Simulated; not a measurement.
# Simulated STM of Pt(110) with every second atom of each close-packed row removed, part 3 of 3

What would an STM show on Pt(110) with every second atom of each close-packed row removed at several biases?

Plane-wave DFT, r2SCAN, built-in PAW (the session's first sound run).

So far, work function, upper face (eV): step 2 (relaxation) 5.06.

## (3) Images and spectra (continued)

Level of this step: plane-wave DFT, r2SCAN, built-in PAW; Tersoff-Hamann images.

Band density in the cb plane at fractional x = 0.000, with atoms of Pt within 0.2 Å of it.

Ten steps, logarithmic in the rise over the least value, from '0' (0.00 Å⁻³) to '9' (0.46 Å⁻³), each cell a mean:
```
00000000000136888852368886226988753100000000
00000000000124677641257775225788742100000000
00000000000112345421124542102455431000000000
00000000000112222210012221000122211000000000
00000000000124555421024554210011100000000000
00000000001246788752146886421000000000000000
00000000001357999973258888631000000000000000
00000000001358999973268888741000000000000000
00000000001247889863157887531000000000000000
00000000001235677641135665310000000000000000
00000000000122333210012332100111110000000000
00000000000012233310013321001344321000000000
00000000000123566531146654114677642100000000
00000000000135788751368876226888753100000000
00000000000136788752478887337998753100000000
```
Columns run along c (16.0 Å, from fractional 0.12 to 0.83 of the cell), rows up along b (5.5 Å). Atoms in or near the plane, at fractional coordinates: Pt at (0.38, 0.00), Pt at (0.38, 0.50), Pt at (0.50, 0.00), Pt at (0.51, 0.50), Pt at (0.61, 0.00).

Band density in the cb plane at fractional x = 0.000, with atoms of Pt within 0.2 Å of it.

Ten steps, logarithmic in the rise over the least value, from '0' (0.0 Å⁻³) to '9' (1.0 Å⁻³), each cell a mean:
```
00000000000135888852367776236898753100000000
00000000000124677641256764225888642100000000
00000000000113444420124442113566531000000000
00000000000112222210012221001233211000000000
00000000000123455431023553210111100000000000
00000000001246788752146776421000000000000000
00000000001357999973268888742000000000000000
00000000001358999974269889742000000000000000
00000000001357888863157887631000000000000000
00000000001235666541124665321001000000000000
00000000000122333310012332100122210000000000
00000000000112233210012321002454421000000000
00000000000124566531145653114787632100000000
00000000000135788752257775226898752100000000
00000000000135789752367876237898753100000000
```
Columns run along c (16.0 Å, from fractional 0.12 to 0.83 of the cell), rows up along b (5.5 Å). Atoms in or near the plane, at fractional coordinates: Pt at (0.38, 0.00), Pt at (0.38, 0.50), Pt at (0.50, 0.00), Pt at (0.51, 0.50), Pt at (0.61, 0.00).

By hand: a state at energy E under a flat barrier decays with κ = 0.512 √(barrier in eV) Å⁻¹. For the window at +0.1 V the mean barrier is 5.05 − (+0.05) = 5.00 eV, so κ = 1.15 Å⁻¹ for states at the zone centre; the fit gives 1.36 Å⁻¹. It is larger, as for states with momentum along the surface, which decay faster.

Over the biases and setpoints the corrugation runs from 0.64 to 1.4 Å.

## (4) A changed input

A run with a changed input: it repeats the earlier run that gave the images with kpoints.mp_grid.grid from [16, 12, 1] to [4, 3, 1]; its output block differs too.

The input, input.yaml:

```yaml
crystal:
  lattice:
    - [3.92, 0.0, 0.0]
    - [0.0, 5.5437171645, 0.0]
    - [0.0, 0.0, 22.5437171645]
  atoms:
    - { symbol: Pt, position: [0.0, 0.0, 0.3770451846] }
    - { symbol: Pt, position: [0.0, 0.5, 0.3770451846] }
    - { symbol: Pt, position: [0.5, 0.25, 0.4385225923] }
    - { symbol: Pt, position: [0.5, 0.75, 0.4385225923] }
    - { symbol: Pt, position: [0.0, 0.0, 0.496635019] }
    - { symbol: Pt, position: [0.0, 0.5, 0.5069750656] }
    - { symbol: Pt, position: [0.5, 0.2560207069, 0.5648691251] }
    - { symbol: Pt, position: [0.5, 0.7439792931, 0.5648691251] }
    - { symbol: Pt, position: [0.0, 0.0, 0.6127372604] }
kpoints:
  mp_grid: { grid: [4, 3, 1] }
hamiltonian:
  xc: r2scan
scf:
  occupations: { method: fermi_dirac, width: 0.05 }
  convergence: { dr2_threshold: 1.0e-09 }
  n_extra_bands: 20
efield:
  axis: 3
  dipole_correction: true
  ramp_position: 0.97
  ramp_width: 0.06
output:
  band_densities: [{ e_range: [-0.5, 0] }, { e_range: [0, 0.5] }]
  write_potential: true
  write_density: true
  volumetric_format: npy
```

Run with:

```
$ dft run input.yaml --threads 4 --pin off --max-ram 6144MiB --backend cpu --events-out ev --progress --plain --runs-dir out
```

Numbers of over 12 decimals in the logs are rounded to 6 here.

The log of the run:

```text
[...]
Crystal: 9 atoms, lattice volume = 489.906 Å³
Basis set: ecut = 500 eV, 12461 PW (Γ), exchange–correlation on 120×180×720 points (64 copies of the dense FFT grid, shifted against one another)
Bands: 101, of which v1, the nominal top of the filled ones, is band 81 counted from 1 (80 counted from 0)
Symmetry: 4 space group operations
[...]
k-points: 6 of 12
[...]
SCF iter   1: F=—  HF=-112825.286071 eV  |F-HF|=—  |Δ(HF+E_count)|=         —  Δρ=1.13e-2  dr2=1.01e0  dr2_τ=1.47e-1  ethr=1.77e-3  p=-0.004 e·Å  D=-1.63e-3 V/Å  ΔV_dip=0.04 eV  dr2_dipole=1.51e-1  V_vac-E_F(+/−)=5.55/5.51 eV  ⟨swp⟩=8.2  Hψ=2579  notcnv=0  defer=23
[...]
SCF iter  19: F=-112825.304769 eV  HF=-112825.304769 eV  |F-HF|=2.91e-11  |Δ(HF+E_count)|=  5.38e-10  Δρ=1.23e-7  dr2=2.65e-10  dr2_τ=1.06e-11  ethr=1.00e-12  p=0.023 e·Å  D=8.39e-3 V/Å  ΔV_dip=-0.19 eV  dr2_dipole=1.25e-11  V_vac-E_F(+/−)=5.06/5.25 eV  ⟨swp⟩=4.7  Hψ=1469  notcnv=0
SCF 1 converged in 19 iterations: F = -112825.304769 eV  dr2 = 2.65e-10
[...]
SCF converged after 19 iterations
[...]
Free energy (F): -112825.304769 eV
[...]
Internal energy: -112825.177816 eV  (E = F + TS)
E sigma→0 (E₀):  -112825.241292 eV
Entropy (-TS):   -0.126953 eV (-14.106 meV/atom)
Fermi energy:    2.587761 eV
Dipole field:    D = 0.008394 V/Å  (p = 0.022726 e·Å, saw-weighted, corrected)
Work function:   Φ+ = 5.0586 eV   Φ− = 5.2478 eV
[...]
--- Band table (eV; the first three rows and the last of 6) ---
  k-point 0: bands = [... 77 lower, 2.4402, 2.4959, 2.5113, 2.7506, 2.8998, 2.9667, 3.6695, 4.4490, ... 16 higher]
  k-point 1: bands = [... 77 lower, 2.0270, 2.2479, 2.3617, 2.4213, 2.5031, 2.6832, 2.9100, 3.1750, ... 16 higher]
  k-point 2: bands = [... 77 lower, 2.2710, 2.2924, 2.6352, 2.7352, 2.7615, 3.0195, 3.1748, 3.8000, ... 16 higher]
  k-point 5: bands = [... 77 lower, 1.9614, 1.9914, 2.0929, 2.4750, 2.5850, 2.5906, 3.5071, 3.5078, ... 16 higher]
--- Band densities, each state counted as filled ---
  window                                       electrons  max residual (eV)  cut levels
  e_range: [-0.5, 0]                            6.833333             1.7e-6           0
  e_range: [0, 0.5]                             5.166667             7.6e-6           0
```

Wall time 21 s (4 threads of AMD EPYC 9R14 (Zen 4), shared host); peak memory 2.2 GiB.

```csv
quantity,this run,earlier run,difference
"work function, upper face (eV)",5.059,5.047,0.012
"work function, lower face (eV)",5.248,5.254,-0.0061
dipole along the normal (e·Å),0.02273,0.02488,-0.0022
decay constant at -0.5 V (Å⁻¹),1.381,1.384,-0.0032
decay constant at +0.5 V (Å⁻¹),1.183,1.184,-0.0012
```

What moves beyond 0.01 in its unit (for the dipole 0.5 % and 5e-5 e·Å): dipole along the normal (-0.00216 e·Å) and work function, upper face (+0.0118 eV).

The change shows in the results, which are not taken further.

## (5) A changed input

An input spoilt on purpose, to show how the run answers: it repeats the earlier run that gave the images with scf.mixing to algorithm: anderson, beta: 0.005, ndim: 1, and scf.max_iter set to 75; its output block differs too.

Changes to input.yaml since step 4:

```diff
@@ -16,3 +16,3 @@
 kpoints:
-  mp_grid: { grid: [4, 3, 1] }
+  mp_grid: { grid: [16, 12, 1] }
 hamiltonian:
@@ -23,2 +23,4 @@
   n_extra_bands: 20
+  mixing: { algorithm: anderson, beta: 0.005, ndim: 1 }
+  max_iter: 75
 efield:
```

The log of the run:

```text
scf.n_extra_bands = 20 over 81 filled bands (N_el = 162.0): the run solves 101 bands
Engine: dft, x86_64-unknown-linux-gnu
Pseudopotentials: kind: paw
Pseudopotential: Pt, paw, valence charge 18, recommended cutoff 500 eV (meta_gga), Pt.paw
Functional definition: r2SCAN
  parameter k0 = 0.174
  parameter k1 = 0.065
  parameter a1 = 4.9479
  exchange = r2scan_x(k0 = k0, k1 = k1, a1 = a1)
  correlation = r2scan_c
Crystal: 9 atoms, lattice volume = 489.906 Å³
Basis set: ecut = 500 eV, 12461 PW (Γ), exchange–correlation on 120×180×720 points (64 copies of the dense FFT grid, shifted against one another)
Bands: 101, of which v1, the nominal top of the filled ones, is band 81 counted from 1 (80 counted from 0)
Symmetry: 4 space group operations
Space group: Pmm2 (ITA 25), of the structure as read, at distance tolerance 7.9e-5 Å
k-points: 63 of 192
Non-local potential: Pt, projectors of the file, l = 0: 3, l = 1: 2, l = 2: 2, l = 3: 1
PAW form: soft (Blöchl's): semilocal exchange-correlation on the pseudo side does not see the compensation charge
PAW frozen core: Pt, regenerated for the run's functional (the file was generated under x = pbe(κ = 0.804, μ = 0.219515), c = pbe(β = 0.066725))
PAW one-centre angular grid: Pt, 590 points (default); XC on 160 Gauss nodes
Initial density: superposition of atomic densities (neutral atoms: chi_scale 0, normalization atom), corrected by the library's trained network
Initial wavefunctions: pseudopotential atomic-orbital guess
Functional: x = r2scan, c = r2scan; τ floored in thin density (d = 2e-4 eV/Å³)
SCF iter   1: F=—  HF=-112825.191321 eV  |F-HF|=—  |Δ(HF+E_count)|=         —  Δρ=1.14e-2  dr2=1.25e0  dr2_τ=1.50e-1  ethr=1.77e-3  p=-0.004 e·Å  D=-1.63e-3 V/Å  ΔV_dip=0.04 eV  dr2_dipole=2.32e-1  V_vac-E_F(+/−)=5.54/5.51 eV  ⟨swp⟩=8.0  Hψ=27414  notcnv=0  defer=279
efield: sawtooth ramp at fractional position 0.9700 (set: `efield.ramp_position`, or a place that a band, a saddle search or an elastic batch's reference lends), width 0.0600; the density the first Hamiltonian is built on has a dipole p = -0.004 e·Å; the dipole correction subtracts the counter field D = -1.63e-3 V/Å, which shifts the + side's vacuum level by +0.04 eV against the − side's; the planar-averaged density in the ramp window peaks in size at 3.9e-6 e/Å³
preconditioner: auto → LDOS  [metal: Δε(μ)=0.005 eV  Ē_g=7.844 eV  σ=0.050 eV  W_gap=0.03  n_scr=106 (ndim 1)  ℏωp=15.9 eV  f_vac=0.642  D(μ)=13.72/eV (n_scr^D=92)  β=0.005 kept]
SCF iter   2: F=—  HF=-112825.272378 eV  |F-HF|=—  |Δ(HF+E_count)|=   8.11e-2  Δρ=1.10e-2  dr2=1.12e0  dr2_τ=1.66e-2  ethr=7.70e-4  p=-0.004 e·Å  D=-1.57e-3 V/Å  ΔV_dip=0.04 eV  dr2_dipole=2.02e-1  V_vac-E_F(+/−)=5.54/5.50 eV  ⟨swp⟩=2.0  Hψ=7779  notcnv=0  defer=595
[...]
SCF iter   6: F=—  HF=-112825.272256 eV  |F-HF|=—  |Δ(HF+E_count)|=   1.15e-3  Δρ=1.08e-2  dr2=1.08e0  dr2_τ=1.49e-2  ethr=6.71e-4  p=-0.004 e·Å  D=-1.38e-3 V/Å  ΔV_dip=0.03 eV  dr2_dipole=1.95e-1  V_vac-E_F(+/−)=5.53/5.50 eV  ⟨swp⟩=1.0  Hψ=5763  notcnv=0  defer=597
SCF iter   7: F=—  HF=-112825.271132 eV  |F-HF|=—  |Δ(HF+E_count)|=   1.12e-3  Δρ=1.07e-2  dr2=1.06e0  dr2_τ=1.47e-2  ethr=6.64e-4  p=-0.004 e·Å  D=-1.33e-3 V/Å  ΔV_dip=0.03 eV  dr2_dipole=1.94e-1  V_vac-E_F(+/−)=5.53/5.50 eV  ⟨swp⟩=1.0  Hψ=5763  notcnv=0  defer=597
SCF iter   8: F=—  HF=-112825.270025 eV  |F-HF|=—  |Δ(HF+E_count)|=   1.11e-3  Δρ=1.06e-2  dr2=1.05e0  dr2_τ=1.45e-2  ethr=6.57e-4  p=-0.003 e·Å  D=-1.28e-3 V/Å  ΔV_dip=0.03 eV  dr2_dipole=1.92e-1  V_vac-E_F(+/−)=5.53/5.50 eV  ⟨swp⟩=1.0  Hψ=5763  notcnv=0  defer=597
SCF iter   9: F=—  HF=-112825.268960 eV  |F-HF|=—  |Δ(HF+E_count)|=   1.07e-3  Δρ=1.06e-2  dr2=1.04e0  dr2_τ=1.43e-2  ethr=6.50e-4  p=-0.003 e·Å  D=-1.23e-3 V/Å  ΔV_dip=0.03 eV  dr2_dipole=1.90e-1  V_vac-E_F(+/−)=5.52/5.50 eV  ⟨swp⟩=1.0  Hψ=5764  notcnv=0  defer=597
[...]
SCF iter  69: F=—  HF=-112825.226500 eV  |F-HF|=—  |Δ(HF+E_count)|=   3.79e-4  Δρ=7.39e-3  dr2=5.82e-1  dr2_τ=6.42e-3  ethr=3.63e-4  p=0.003 e·Å  D=1.17e-3 V/Å  ΔV_dip=-0.03 eV  dr2_dipole=1.15e-1  V_vac-E_F(+/−)=5.41/5.43 eV  ⟨swp⟩=1.0  Hψ=5791  notcnv=0  defer=600
SCF iter  70: F=—  HF=-112825.226136 eV  |F-HF|=—  |Δ(HF+E_count)|=   3.63e-4  Δρ=7.35e-3  dr2=5.77e-1  dr2_τ=6.33e-3  ethr=3.60e-4  p=0.003 e·Å  D=1.21e-3 V/Å  ΔV_dip=-0.03 eV  dr2_dipole=1.14e-1  V_vac-E_F(+/−)=5.40/5.43 eV  ⟨swp⟩=1.1  Hψ=5795  notcnv=0  defer=600
SCF iter  71: F=—  HF=-112825.225717 eV  |F-HF|=—  |Δ(HF+E_count)|=   4.19e-4  Δρ=7.31e-3  dr2=5.72e-1  dr2_τ=6.25e-3  ethr=3.56e-4  p=0.003 e·Å  D=1.24e-3 V/Å  ΔV_dip=-0.03 eV  dr2_dipole=1.13e-1  V_vac-E_F(+/−)=5.40/5.43 eV  ⟨swp⟩=1.1  Hψ=5807  notcnv=0  defer=600
SCF iter  72: F=—  HF=-112825.225293 eV  |F-HF|=—  |Δ(HF+E_count)|=   4.25e-4  Δρ=7.27e-3  dr2=5.67e-1  dr2_τ=6.17e-3  ethr=3.53e-4  p=0.003 e·Å  D=1.27e-3 V/Å  ΔV_dip=-0.03 eV  dr2_dipole=1.12e-1  V_vac-E_F(+/−)=5.40/5.43 eV  ⟨swp⟩=1.2  Hψ=5819  notcnv=0  defer=600
SCF iter  73: F=—  HF=-112825.224557 eV  |F-HF|=—  |Δ(HF+E_count)|=   7.36e-4  Δρ=7.22e-3  dr2=5.61e-1  dr2_τ=6.10e-3  ethr=3.50e-4  p=0.004 e·Å  D=1.30e-3 V/Å  ΔV_dip=-0.03 eV  dr2_dipole=1.11e-1  V_vac-E_F(+/−)=5.40/5.43 eV  ⟨swp⟩=12.3  Hψ=28319  notcnv=0
SCF iter  74: F=—  HF=-112825.224193 eV  |F-HF|=—  |Δ(HF+E_count)|=   3.64e-4  Δρ=7.18e-3  dr2=5.56e-1  dr2_τ=6.01e-3  ethr=3.46e-4  p=0.004 e·Å  D=1.34e-3 V/Å  ΔV_dip=-0.03 eV  dr2_dipole=1.10e-1  V_vac-E_F(+/−)=5.40/5.43 eV  ⟨swp⟩=3.9  Hψ=16216  notcnv=0
SCF iter  75: F=—  HF=-112825.223832 eV  |F-HF|=—  |Δ(HF+E_count)|=   3.61e-4  Δρ=7.14e-3  dr2=5.51e-1  dr2_τ=5.94e-3  ethr=3.43e-4  p=0.004 e·Å  D=1.37e-3 V/Å  ΔV_dip=-0.03 eV  dr2_dipole=1.10e-1  V_vac-E_F(+/−)=5.40/5.43 eV  ⟨swp⟩=4.2  Hψ=18156  notcnv=0
Error: did not converge after 75 iterations: dr2 = 5.51e-1 (threshold 1.00e-9), under the density mixer `anderson`; raise `scf.max_iter`, which need not help a stalled SCF, or adjust the mixing (`scf.mixing`) or, under a smearing, its width (`scf.occupations.width`, in either direction: another width is another result); this SCF holds its density and magnetisation to the symmetry operations that it keeps, and cannot  [...]
```

Elapsed: 4.8 min, on 4 threads; peak memory 3.7 GiB.

Residual by cycle:

cycle, log10 residual and a bar from the least value:
```
        1        0.1 ##############################
        8        0.0 ########################
       14        0.0 ######################
       21        0.0 ###################
       28       -0.1 ################
       35       -0.1 ##############
       41       -0.1 ############
       48       -0.1 #########
       55       -0.2 #######
       62       -0.2 ####
       68       -0.2 ##
       75       -0.3
```

The run stopped without converging, so none of its numbers is a property of the system.

After 75 cycles the residual stands at 0.55, against 0.78 at cycle 38 and a least value of 0.55. The cap of 75 cycles in the input ended the loop.

The program's message: “Error: did not converge after 75 iterations: dr2 = 5.51e-1 (threshold 1.00e-9), under the density mixer `anderson`; raise `scf.max_iter`, which need not help a stalled SCF, or adjust the mixing (`scf. …”

The fault put into the input: mixing far too weak.

## (6) Results

```
work function                                                       : 5.05 eV
filled states, sample bias -0.1 V, setpoint the mean density at 4 Å : corrugation 1.2 Å, highest over Pt
filled states, sample bias -0.5 V, setpoint the mean density at 4 Å : corrugation 0.86 Å, highest over Pt
filled states, sample bias -1 V, setpoint the mean density at 2.5 Å : corrugation 1.1 Å, highest over Pt
filled states, sample bias -1 V, setpoint the mean density at 4 Å   : corrugation 0.64 Å, highest over Pt
empty states, sample bias +0.1 V, setpoint the mean density at 4 Å  : corrugation 1.4 Å, highest over Pt
empty states, sample bias +0.5 V, setpoint the mean density at 4 Å  : corrugation 0.75 Å, highest over Pt
empty states, sample bias +1 V, setpoint the mean density at 4 Å    : corrugation 0.74 Å, highest over Pt
```

The bright spots lie over Pt in the filled states and over Pt in the empty states, with corrugations from 0.64 to 1.4 Å. Between 3 and 5 Å the density falls as exp(−2κz) with κ from 1.17 to 1.39 Å⁻¹, so the current drops by a factor of 10 to 16 per ångström. Windows of 0.1 eV or less hold few states of the mesh, so their images are sensitive to sampling. The Tersoff-Hamann model takes an s-wave tip and leaves out forces between tip and sample. Images nearer than 3 Å are at the edge of what it can describe. The in-plane cell was held at the value typed in, not relaxed. Spin-orbit coupling is left out, which matters for the bands of elements this heavy.

[Logs are printed without paths, hosts, clocks, repeated set-up lines and the standing remarks that a program may print on its own settings, such as how far it seeks lower states.]

[Hosts, paths, dates, database ids (printed as entryN), source tags and the programs' standing remarks are cut or masked in the printed files.]
